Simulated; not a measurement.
# What other settings do to the phonons of AgHPt (built on the sites of a database entry of LiHPd)

Wanted: the effect of changed and faulty phonon settings on AgHPt (built on the sites of a database entry of LiHPd).

Program: an electronic-structure code. Level of theory: DFT r2SCAN, scalar-relativistic, plane waves, PAW. Results are calculated unless marked as measured.

The structure was built from a prototype and need not be the compound's stable phase.

### Step 1. The structure

The structure is tetragonal, space group P4/mmm (No. 123). The conventional cell has a = 2.791 Å, b = 2.791 Å, c = 4.576 Å, α = 90.00°, β = 90.00°, γ = 90.00°. Ag has 2 H at 2.29 Å nearest. H has 4 Pt at 1.97 Å and 2 Ag at 2.29 Å nearest. Nearest to Pt lie 4 H at 1.97 Å. Farther neighbours are not listed.

### Step 2. Modes at Γ

The cell comes from relaxations at this level that are not shown. The zone centre is the only wavevector solved here; it holds the modes that light can see, as far as symmetry allows. No field response is asked, since the mesh shows no gap.

Contents of input.yaml:

```yaml
crystal:
  lattice:
    - [2.7912040581, 0.0, 0.0]
    - [0.0, 2.7912040581, 0.0]
    - [0.0, 0.0, 4.5757372868]
  atoms:
    - { symbol: Ag, position: [0.5, 0.5, 0.5] }
    - { symbol: H, position: [0.5, 0.5, 0.0] }
    - { symbol: Pt, position: [0.0, 0.0, 0.0] }
kpoints:
  mp_grid: { grid: [16, 16, 12] }
hamiltonian:
  xc: r2scan
scf:
  occupations: { method: methfessel_paxton, width: 0.2 }
output:
  eigenvalues: true
phonons:
  method: dfpt
```

Command:

```sh
$ dft run input.yaml --threads 8 --pin off --max-ram 14336MiB --backend cpu --events-out ev --progress --plain --runs-dir out
```

Numbers of over 12 decimals in the logs are rounded to 6 here.

What it wrote:

```text
Engine: dft, aarch64-unknown-linux-gnu
Pseudopotentials: kind: paw
Pseudopotential: Ag, paw, valence charge 19, recommended cutoff 500 eV (meta_gga), Ag.paw
Pseudopotential: H, paw, valence charge 1, recommended cutoff 500 eV (meta_gga), H.paw
Pseudopotential: Pt, paw, valence charge 18, recommended cutoff 500 eV (meta_gga), Pt.paw
Functional definition: r2SCAN
  parameter k0 = 0.174
  parameter k1 = 0.065
  parameter a1 = 4.9479
  exchange = r2scan_x(k0 = k0, k1 = k1, a1 = a1)
  correlation = r2scan_c
Crystal: 3 atoms, lattice volume = 35.649 Å³
Basis set: ecut = 500 eV, 873 PW (Γ), exchange–correlation on 120×120×180 points (125 copies of the dense FFT grid, shifted against one another)
Bands: 23, of which v1, the nominal top of the filled ones, is band 19 counted from 1 (18 counted from 0)
Symmetry: 16 space group operations
k-points: 882 of 3072 (irreducible under 2 space group operations, time reversal used)
Non-local potential: Ag, projectors of the file, l = 0: 3, l = 1: 2, l = 2: 2, l = 3: 1
Non-local potential: H, projectors of the file, l = 0: 2, l = 1: 1
Non-local potential: Pt, projectors of the file, l = 0: 3, l = 1: 2, l = 2: 2, l = 3: 1
PAW form: soft (Blöchl's): semilocal exchange-correlation on the pseudo side does not see the compensation charge
PAW frozen core: Ag, regenerated for the run's functional (the file was generated under x = pbe(κ = 0.804, μ = 0.219515), c = pbe(β = 0.066725))
PAW frozen core: Pt, regenerated for the run's functional (the file was generated under x = pbe(κ = 0.804, μ = 0.219515), c = pbe(β = 0.066725))
PAW one-centre angular grid: Ag, 590 points (default); XC on 160 Gauss nodes
PAW one-centre angular grid: H, 302 points (default); XC on 160 Gauss nodes
PAW one-centre angular grid: Pt, 590 points (default); XC on 160 Gauss nodes
Initial density: superposition of atomic densities (neutral atoms: chi_scale 0, normalization atom), corrected by the library's trained network
Initial wavefunctions: pseudopotential atomic-orbital guess
Functional: x = r2scan, c = r2scan; τ floored in thin density (d = 2e-4 eV/Å³)
SCF iter   1: F=—  HF=-20156.649310 eV  |F-HF|=—  |Δ(HF+E_count)|=         —  Δρ=1.77e-2  dr2=1.27e-1  dr2_τ=1.71e-2  ethr=1.77e-3  ⟨swp⟩=4.8  Hψ=74459  notcnv=0
preconditioner: auto → Kerker (q_TF=auto, 2.757 Å⁻¹)  [metal: Δε(μ)=0.005 eV  Ē_g=10.329 eV  σ=0.200 eV  W_gap=0.02  n_scr=16 (ndim 8)  ℏωp=29.2 eV  f_vac=0.000  D(μ)=0.57/eV (n_scr^D=2)]
SCF iter   2: F=—  HF=-20156.628518 eV  |F-HF|=—  |Δ(HF+E_count)|=   2.08e-2  S|Δr|=    0.00e0  Δρ=8.38e-3  dr2=2.33e-2  dr2_τ=3.01e-3  ethr=3.35e-4  ⟨swp⟩=1.0  Hψ=27361  notcnv=0
SCF iter   3: F=—  HF=-20156.629925 eV  |F-HF|=—  |Δ(HF+E_count)|=   1.41e-3  S|Δr|=    0.00e0  Δρ=3.16e-3  dr2=4.61e-3  dr2_τ=1.19e-4  ethr=6.14e-5  ⟨swp⟩=1.9  Hψ=25838  notcnv=0
SCF iter   4: F=—  HF=-20156.629935 eV  |F-HF|=—  |Δ(HF+E_count)|=   9.93e-6  S|Δr|=    0.00e0  Δρ=8.31e-4  dr2=4.70e-4  dr2_τ=1.17e-5  ethr=1.21e-5  ⟨swp⟩=2.3  Hψ=27911  notcnv=0
SCF iter   5: F=—  HF=-20156.629959 eV  |F-HF|=—  |Δ(HF+E_count)|=   2.37e-5  S|Δr|=    0.00e0  Δρ=5.62e-4  dr2=1.05e-4  dr2_τ=5.78e-6  ethr=1.24e-6  ⟨swp⟩=2.0  Hψ=28801  notcnv=0
SCF iter   6: F=—  HF=-20156.629936 eV  |F-HF|=—  |Δ(HF+E_count)|=   2.27e-5  S|Δr|=    0.00e0  Δρ=1.86e-4  dr2=1.58e-5  dr2_τ=7.05e-7  ethr=2.77e-7  ⟨swp⟩=2.1  Hψ=31385  notcnv=0
SCF iter   7: F=—  HF=-20156.629942 eV  |F-HF|=—  |Δ(HF+E_count)|=   6.44e-6  S|Δr|=    0.00e0  Δρ=7.54e-5  dr2=2.54e-6  dr2_τ=1.26e-7  ethr=4.15e-8  ⟨swp⟩=2.0  Hψ=31432  notcnv=0
SCF iter   8: F=—  HF=-20156.629958 eV  |F-HF|=—  |Δ(HF+E_count)|=   1.55e-5  S|Δr|=    0.00e0  Δρ=1.84e-5  dr2=1.02e-7  dr2_τ=4.61e-9  ethr=6.69e-9  ⟨swp⟩=2.0  Hψ=28857  notcnv=0  defer=3
SCF iter   9: F=—  HF=-20156.629958 eV  |F-HF|=—  |Δ(HF+E_count)|=   5.29e-8  S|Δr|=    0.00e0  Δρ=3.17e-6  dr2=3.84e-9  dr2_τ=2.13e-10  ethr=2.69e-10  ⟨swp⟩=2.0  Hψ=34409  notcnv=0  defer=3
SCF iter  10: F=—  HF=-20156.629958 eV  |F-HF|=—  |Δ(HF+E_count)|=   3.33e-9  S|Δr|=    0.00e0  Δρ=9.40e-7  dr2=2.18e-10  dr2_τ=2.54e-11  ethr=1.01e-11  ⟨swp⟩=2.0  Hψ=29626  notcnv=0  defer=3
SCF iter  11: F=-20156.629958 eV  HF=-20156.629958 eV  |F-HF|=2.18e-11  |Δ(HF+E_count)|=  2.18e-10  S|Δr|=    0.00e0  Δρ=1.74e-7  dr2=6.35e-12  dr2_τ=2.95e-13  ethr=1.00e-12  ⟨swp⟩=4.7  Hψ=101404  notcnv=0
the search or the solves at the SCF's close seem to have found levels that the self-consistency loop had missed (the run counts 3). By its estimate they hold under 1e-12 electrons; where the run keeps them, the occupations were computed again with them
SCF 1 converged in 11 iterations: F = -20156.629958 eV  dr2 = 6.35e-12
  greatest PAW one-centre occupation: 1.001 electrons in one spin orbital (limit 2), on the Ag atom at site 0 (counted from 0), in its partial waves of l = 1
DFPT response loops at Γ: preconditioner auto → Kerker (q_TF=auto, 2.757 Å⁻¹) (partly filled bands, converged f_vac=0.000); β = 1.00, the filter's whole step (`scf.mixing.beta` (0.50) is not read by the response loops under this deck's `scf.mixing.preconditioner`; to damp them name `kerker` or `kerker_dos`, under which they read `scf.mixing.beta`, and type it under 1.00, their step now; both keys bind the ground state too); Broyden in place of MSR1
SCF converged after 11 iterations
Stability not checked: this state was not tested for a lower state beside it, because cold or Methfessel-Paxton smearing, or corrected tetrahedra, fill the levels in a way that the test cannot read (fill_not_monotonic; see scf.lower_state_search)
Free energy (F): -20156.629958 eV
Harris-Foulkes:  -20156.629958 eV  (|F-HF|=2.18e-11)
Internal energy: -20156.629238 eV  (E = F + TS)
E sigma→0 (E₀):  -20156.629778 eV
Entropy (-TS):   -0.000720 eV (-0.240 meV/atom)
Fermi energy:    18.321337 eV
--- Per-component energies (eV) ---
  E_band       = -453.388709
  E_kinetic    = 1180.719002
  E_local      = -3896.627503  (includes V_loc(G=0)·N_el)
  E_nonlocal   = 286.379588
  E_hartree    = 1637.806017
  E_xc         = -437.608999
  E_vxc        = -613.258415  (∫ρ·V_xc dr)
  E_paw        = -13404.065959  (= ΣΔE_a)
  E_vpaw       = -727.396767  (= ΣTr[D̂ρ^β])
  E_aug_tail   = 0.000014  (compensation charges beyond the density's cutoff)
  E_vtau       = 41.183366  (kinetic-family band-sum trace: ∫τ·v_τ [+ j·A + Jᵃ·Aᵃ] dr)
  E_ewald      = -5522.490593
  E_core_change = -0.740805  (= ΣΔE_core)
  E_smearing   = -0.000720  (= −TS)
  E_closure    = 0.000000  (closes the sum)
  Σ components = -20156.629958   (vs F -20156.629958, Δ=0.00e0)
--- Band table (eV; the first three rows and the last of 882) ---
  k-point 0: bands = [... 15 lower, 14.9771, 17.0318, 17.0318, 17.2169, 18.1367, 22.0968, 29.4772, 29.9804]
  k-point 1: bands = [... 15 lower, 14.9787, 16.9971, 16.9971, 17.2146, 17.7658, 22.5707, 29.4456, 30.0831]
  k-point 2: bands = [... 15 lower, 14.9828, 16.9011, 16.9011, 16.9847, 17.2085, 23.6508, 29.3771, 30.3807]
  k-point 881: bands = [... 15 lower, 15.7375, 16.2601, 18.7519, 23.3073, 23.3073, 24.4823, 25.4128, 25.4291]
--- Phonons (Γ-DFPT): 6 representative perturbations + reference, on 882 of 3072 k-points (Σ response iterations 48) ---
  k mesh reduced under 2 symmetry operations, with k and −k counted as one. Each operation leaves every solved perturbation unchanged. A smaller set is not considered because the functional reads the kinetic-energy density
  ASR residual: 8.724e-5 → 0.000e0 eV/Å²; symmetrization residual: 2.958e-6 eV/Å²
  ASR residual per site (eV/Å²): 5.32e-5 5.37e-6 8.72e-5
  Γ frequencies (cm⁻¹): -461.65 -461.65 0.00 0.00 0.00 57.20 57.20 129.04 668.04
  non-analytic LO–TO correction: not included (Born effective charges unavailable; polar crystals: no LO–TO splitting at Γ)
```

The job ended after 4.3 min (8 threads of Arm Neoverse V2, shared host; peak memory 2.6 GiB; 33 min of CPU time).

This step gave:

- volume per atom: 11.88 Å³
- gap on the k-mesh: 0 eV
- sum-rule residual before enforcement: 8.72e-5 eV/Å²
- point group: 4/mmm
- highest optical mode at the zone centre (no LO-TO term): 668.0 cm⁻¹
- lowest optical zone-centre mode: -461.6 cm⁻¹

Patterns of degenerate modes are one choice out of their space. Modes at Γ, with each element's share of the kinetic energy (negative means imaginary):

| mode | frequency (cm⁻¹) | symmetry | Ag % | H % | Pt % |
| --- | --- | --- | --- | --- | --- |
| 1 | -461.6 | Eu | 0 | 100 | 0 |
| 2 | -461.6 | Eu | 0 | 100 | 0 |
| 3 | 0.0 | acoustic | 35 | 0 | 64 |
| 4 | 0.0 | acoustic | 35 | 0 | 64 |
| 5 | 0.0 | acoustic | 35 | 0 | 64 |
| 6 | 57.2 | Eu | 64 | 0 | 36 |
| 7 | 57.2 | Eu | 64 | 0 | 36 |
| 8 | 129.0 | A2u | 64 | 1 | 36 |
| 9 | 668.0 | A2u | 1 | 99 | 0 |

Displacements in mode 2 (-461.6 cm⁻¹), the largest set to 1:
```
Ag1 0.00 0.00 0.00
H2  0.00 1.00 0.00
Pt3 0.00 0.00 0.00
```

Displacements in mode 8 (129.0 cm⁻¹), the largest set to 1:
```
Ag1  0.00  0.00  0.98
H2   0.00  0.00  1.00
Pt3  0.00  0.00 -0.55
```

Before it was imposed, the acoustic sum rule was missed by 8.7e-5 eV/Å². Small misses are needed for a sound result but don't prove that mesh and cutoff are converged. The lowest optical mode is imaginary, 461.6i cm⁻¹, so the energy falls along it.

### Step 3. Test: a typed displacement of 0.3 Å

The change under test: a typed displacement of 0.3 Å. A short step drowns in force noise and a long one picks up anharmonic terms. Against the base run the input also has finite displacements, to which this key belongs, in place of linear response, in the unit cell and a cap on SCF iterations.

input.yaml, as its differences from that of step 2:

```diff
@@ -15,2 +15,3 @@
   occupations: { method: methfessel_paxton, width: 0.2 }
+  max_iter: 90
 output:
@@ -18,2 +19,4 @@
 phonons:
-  method: dfpt
+  method: fd
+  supercell: [1, 1, 1]
+  amplitude: 0.3
```

What it wrote:

```text
[...]
Crystal: 3 atoms, lattice volume = 35.649 Å³
Basis set: ecut = 500 eV, 873 PW (Γ), exchange–correlation on 120×120×180 points (125 copies of the dense FFT grid, shifted against one another)
Bands: 23, of which v1, the nominal top of the filled ones, is band 19 counted from 1 (18 counted from 0)
Symmetry: 16 space group operations
k-points: 315 of 3072
[...]
SCF iter   1: F=—  HF=-20156.649309 eV  |F-HF|=—  |Δ(HF+E_count)|=         —  Δρ=1.77e-2  dr2=1.27e-1  dr2_τ=1.71e-2  ethr=1.77e-3  ⟨swp⟩=4.8  Hψ=26598  notcnv=0
[...]
SCF iter  10: F=-20156.629958 eV  HF=-20156.629958 eV  |F-HF|=1.49e-10  |Δ(HF+E_count)|=   3.35e-9  S|Δr|=    0.00e0  Δρ=9.47e-7  dr2=2.21e-10  dr2_τ=2.67e-11  ethr=2.63e-12  ⟨swp⟩=4.8  Hψ=25452  notcnv=0
[...]
SCF 1 converged in 10 iterations: F = -20156.629958 eV  dr2 = 2.21e-10
[...]
iter 1 solved again at ethr=1.00e-12 eV; its pass at ethr=3.10e-3 eV (dr2=2.20e-10 eV) is discarded
[...]
SCF iter   2: F=-20156.629958 eV  HF=-20156.629958 eV  |F-HF|=1.09e-10  |Δ(HF+E_count)|=  1.02e-10  S|Δr|=    0.00e0  Δρ=5.39e-7  dr2=7.95e-11  dr2_τ=4.10e-12  ethr=1.00e-12  ⟨swp⟩=3.0  Hψ=19134  notcnv=0
SCF 2 converged in 2 iterations: F = -20156.629958 eV  dr2 = 7.95e-11
Symmetry: 2 space group operations
k-points: 826 of 3072 (time reversal used)
[...]
SCF iter  11: F=-20156.525464 eV  HF=-20156.525464 eV  |F-HF|=1.82e-11  |Δ(HF+E_count)|=  4.15e-10  S|Δr|=    0.00e0  Δρ=3.43e-7  dr2=2.99e-11  dr2_τ=4.63e-12  ethr=1.00e-12  ⟨swp⟩=4.3  Hψ=63534  notcnv=0
SCF 3 converged in 11 iterations: F = -20156.525464 eV  dr2 = 2.99e-11
[...]
SCF iter  10: F=-20156.614336 eV  HF=-20156.614336 eV  |F-HF|=7.28e-12  |Δ(HF+E_count)|=  3.93e-10  S|Δr|=    0.00e0  Δρ=4.13e-7  dr2=6.21e-11  dr2_τ=5.16e-12  ethr=1.00e-12  ⟨swp⟩=4.8  Hψ=66431  notcnv=0
SCF 4 converged in 10 iterations: F = -20156.614336 eV  dr2 = 6.21e-11
[...]
SCF iter  10: F=-20156.504109 eV  HF=-20156.504109 eV  |F-HF|=2.91e-11  |Δ(HF+E_count)|=  1.24e-10  S|Δr|=    0.00e0  Δρ=4.16e-7  dr2=5.32e-11  dr2_τ=2.56e-12  ethr=1.00e-12  ⟨swp⟩=3.0  Hψ=78548  notcnv=0
SCF 5 converged in 10 iterations: F = -20156.504109 eV  dr2 = 5.32e-11
the harmonic batch is solved at displacements of 0.0375 Å and a dr2 threshold of 1.0e-9 eV too, to whose constants those of the typed 0.3 Å and 1.0e-9 eV are held (scf.occupations.method, Limitations)
SCF iter   1: F=—  HF=-20156.649309 eV  |F-HF|=—  |Δ(HF+E_count)|=         —  Δρ=1.77e-2  dr2=1.27e-1  dr2_τ=1.71e-2  ethr=1.77e-3  ⟨swp⟩=4.8  Hψ=26598  notcnv=0
[...]
SCF iter  10: F=-20156.629958 eV  HF=-20156.629958 eV  |F-HF|=1.49e-10  |Δ(HF+E_count)|=   3.35e-9  S|Δr|=    0.00e0  Δρ=9.47e-7  dr2=2.21e-10  dr2_τ=2.67e-11  ethr=2.63e-12  ⟨swp⟩=4.8  Hψ=25452  notcnv=0
[...]
SCF 6 converged in 10 iterations: F = -20156.629958 eV  dr2 = 2.21e-10
[...]
SCF iter   2: F=-20156.629958 eV  HF=-20156.629958 eV  |F-HF|=1.09e-10  |Δ(HF+E_count)|=  1.02e-10  S|Δr|=    0.00e0  Δρ=5.39e-7  dr2=7.95e-11  dr2_τ=4.10e-12  ethr=1.00e-12  ⟨swp⟩=3.0  Hψ=19134  notcnv=0
SCF 7 converged in 2 iterations: F = -20156.629958 eV  dr2 = 7.95e-11
[...]
SCF iter   9: F=-20156.628753 eV  HF=-20156.628753 eV  |F-HF|=3.64e-12  |Δ(HF+E_count)|=  2.55e-10  S|Δr|=    0.00e0  Δρ=3.53e-7  dr2=6.22e-11  dr2_τ=2.99e-12  ethr=1.00e-12  ⟨swp⟩=3.0  Hψ=77744  notcnv=0
SCF 8 converged in 9 iterations: F = -20156.628753 eV  dr2 = 6.22e-11
[...]
SCF iter   9: F=-20156.629939 eV  HF=-20156.629939 eV  |F-HF|=1.09e-11  |Δ(HF+E_count)|=  2.18e-11  S|Δr|=    0.00e0  Δρ=1.37e-7  dr2=6.46e-12  dr2_τ=1.25e-12  ethr=1.00e-12  ⟨swp⟩=4.0  Hψ=62833  notcnv=0
SCF 9 converged in 9 iterations: F = -20156.629939 eV  dr2 = 6.46e-12
[...]
SCF iter   9: F=-20156.628214 eV  HF=-20156.628214 eV  |F-HF|=0.00e0  |Δ(HF+E_count)|=  7.64e-11  S|Δr|=    0.00e0  Δρ=1.49e-7  dr2=6.56e-12  dr2_τ=1.20e-12  ethr=1.00e-12  ⟨swp⟩=4.0  Hψ=62940  notcnv=0
SCF 10 converged in 9 iterations: F = -20156.628214 eV  dr2 = 6.56e-12
WARN: the harmonic batch is taken at displacements of 0.0375 Å and a dr2 threshold of 1.0e-9 eV from here on, in place of the typed 0.3 Å and 1.0e-9 eV, a step that its levels, its solves or its constants may not bear out (scf.occupations.method, Limitations); of what is allowed (1 % of a squared frequency or a pattern's product, and what the solves leave) the two part by 3111.03
WARN: the harmonic batch's force constants are those of 0.0375 Å and are not confirmed by those of another step (scf.occupations.method, Limitations): at a shorter step the SCFs' stop would leave too much of the work: a tighter phonons.dr2_threshold lets one be taken
SCF converged after 2 iterations
[...]
Free energy (F): -20156.629958 eV
[...]
Internal energy: -20156.629238 eV  (E = F + TS)
E sigma→0 (E₀):  -20156.629778 eV
Entropy (-TS):   -0.000720 eV (-0.240 meV/atom)
Fermi energy:    18.321336 eV
[...]
--- Band table (eV; the first three rows and the last of 315) ---
  k-point 0: bands = [... 15 lower, 14.9771, 17.0318, 17.0318, 17.2169, 18.1367, 22.0968, 29.4772, 29.9804]
  k-point 1: bands = [... 15 lower, 14.9787, 16.9971, 16.9971, 17.2146, 17.7658, 22.5707, 29.4456, 30.0831]
  k-point 2: bands = [... 15 lower, 14.9828, 16.9011, 16.9011, 16.9847, 17.2085, 23.6508, 29.3771, 30.3807]
  k-point 314: bands = [... 15 lower, 15.7375, 16.2601, 18.7519, 23.3073, 23.3073, 24.4823, 25.4128, 25.4291]
--- Phonons: 3 displaced members + reference (amplitude 0.0375 Å, Σ member SCF iterations 27) ---
  symmetry images taken by strict's conditions (phonons.symmetry_images: auto; settled by no image being taken that strict refuses)
  ASR residual: 8.495e-4 → 0.000e0 eV/Å²; symmetrization residual: 5.048e-4 eV/Å²
  largest component of a force at the reference: 2.2e-29 eV/Å
  ASR residual per site (eV/Å²): 3.46e-4 8.49e-4 7.09e-4
  Γ frequencies (cm⁻¹): -456.85 -456.85 0.00 0.00 0.00 57.47 57.47 129.21 667.34
  density of states and harmonic sums: on the 22×22×14 q-mesh, interpolated from the force constants of a 1×1×1 supercell (no non-analytic term)
  largest difference from the sums on the solved wave vectors: F 8.29e-1 eV, S 1.09e-3 and C_V 2.59e-4 eV/K
  zero-point energy: 0.061639 eV/cell   skipped modes (ω ≤ 0): 1251, of them read as no rigid motion or as one in doubt: 1248 (2.000e0 modes/cell left out, lowest -456.85 cm⁻¹)   left out of the sums: 2.22e-1 of the cell's modes: C_V's classical limit lies that fraction below 3 k_B per atom; for a crystal, a wire or a layer, F and S can be off by more, and a phonons.interpolated_qmesh denser along its periods is the remedy for the sampling
```

Wall time 1.8 min (8 threads); peak memory 1.3 GiB.

The run finished. A setting was moved off its sound value on purpose, so it serves as a test and not as the result.

The fault put into the input: a displacement far too long.

(Part 1 of 2 ends here.)

[Logs are printed without paths, hosts, clocks, repeated set-up lines and the standing remarks that a program may print on its own settings, such as how far it seeks lower states.]

[Hosts, paths, dates, database ids (printed as entryN), source tags and the programs' standing remarks are cut or masked in the printed files.]
